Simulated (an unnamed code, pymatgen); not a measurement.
**Lu3Au: calculated diffraction lines**

```cif
data_sample
_cell_length_a 4.41450
_cell_length_b 4.41450
_cell_length_c 10.19112
_cell_angle_alpha 90.0000
_cell_angle_beta 90.0000
_cell_angle_gamma 90.0000
_space_group_name_H-M_alt 'I4/mmm'
_space_group_IT_number 139
loop_
_space_group_symop_operation_xyz
  'x,y,z'
  '-x,-y,-z'
  '-y,x,z'
  'y,-x,-z'
  '-x,-y,z'
  'x,y,-z'
  'y,-x,z'
  '-y,x,-z'
  'x,-y,-z'
  '-x,y,z'
  '-y,-x,-z'
  'y,x,z'
  '-x,y,-z'
  'x,-y,z'
  'y,x,-z'
  '-y,-x,z'
  'x+1/2,y+1/2,z+1/2'
  '-x+1/2,-y+1/2,-z+1/2'
  '-y+1/2,x+1/2,z+1/2'
  'y+1/2,-x+1/2,-z+1/2'
  '-x+1/2,-y+1/2,z+1/2'
  'x+1/2,y+1/2,-z+1/2'
  'y+1/2,-x+1/2,z+1/2'
  '-y+1/2,x+1/2,-z+1/2'
  'x+1/2,-y+1/2,-z+1/2'
  '-x+1/2,y+1/2,z+1/2'
  '-y+1/2,-x+1/2,-z+1/2'
  'y+1/2,x+1/2,z+1/2'
  '-x+1/2,y+1/2,-z+1/2'
  'x+1/2,-y+1/2,z+1/2'
  'y+1/2,x+1/2,-z+1/2'
  '-y+1/2,-x+1/2,z+1/2'
loop_
_atom_site_label
_atom_site_type_symbol
_atom_site_fract_x
_atom_site_fract_y
_atom_site_fract_z
_atom_site_occupancy
  Au1 Au 0.000000 0.000000 0.000000 1
  Lu1 Lu 0.500000 0.500000 0.000000 1
  Lu2 Lu 0.500000 0.000000 0.250000 1
```

A made-up structure: cell and coordinates come from a PBE relaxation of a made-up starting structure.

Predict the lines for neutrons of λ = 1.909 Å, 5° to 80° (lines of intensity 0.1 or more), with isotropic B of 0.61 Å² (Au) and 0.6 Å² (Lu).

```
2θ (°)   d (Å)      I  hkl
42.028  2.6618  100.0  112
44.004  2.5478   23.0  004
51.245  2.2073   34.9  200
69.801  1.6683   41.9  204
75.405  1.5608   18.7  220
79.549  1.4920   34.8  116
```

The strongest lines are 112 at 42.03°, 204 at 69.80° and 200 at 51.24°. Calculated with pymatgen: kinematic powder neutron diffraction, constant wavelength, bound coherent scattering lengths of natural elements, Lorentz factor 1/(sin² θ cos θ), nuclear scattering alone.

Intensity goes as |F|² × multiplicity × Lorentz factor, with F = Σ b exp(−B s²) × Σ exp 2πi(hx + ky + lz) over the elements, s = sin θ/λ (b in fm):

| hkl | s (Å⁻¹) | Au: b·T × phase sum | Lu: b·T × phase sum | abs F | m | L | I |
| --- | --- | --- | --- | --- | --- | --- | --- |
| 112 | 0.188 | 7.47 × (2.00) | 7.06 × (6.00) | 57.3 | 8 | 8.3 | 100.0 |
| 200 | 0.227 | 7.39 × (2.00) | 6.99 × (6.00) | 56.7 | 4 | 5.9 | 34.9 |
| 116 | 0.335 | 7.12 × (2.00) | 6.74 × (6.00) | 54.7 | 8 | 3.2 | 34.8 |

For 112, |F| is 100 % of what all atoms in phase would give; for 116 it is 100 %.

Measured cost of the runs behind these results (Lu3Au), all on 4 threads of Intel Xeon Platinum 8375C at 2.90GHz (Ice Lake), shared host:

| program | run | level | atoms | k-mesh | cutoff | wall time |
| --- | --- | --- | --- | --- | --- | --- |
| pymatgen | neutron powder pattern | – | – | – | – | 1.2 s |
| unnamed code | cell relaxation | PBE | 4 | 8×8×8 | 420 eV | 37 s |

[Logs are printed without paths, hosts, clocks, repeated set-up lines and the standing remarks that a program may print on its own settings, such as how far it seeks lower states.]

[A formula made up here can match a known compound.]
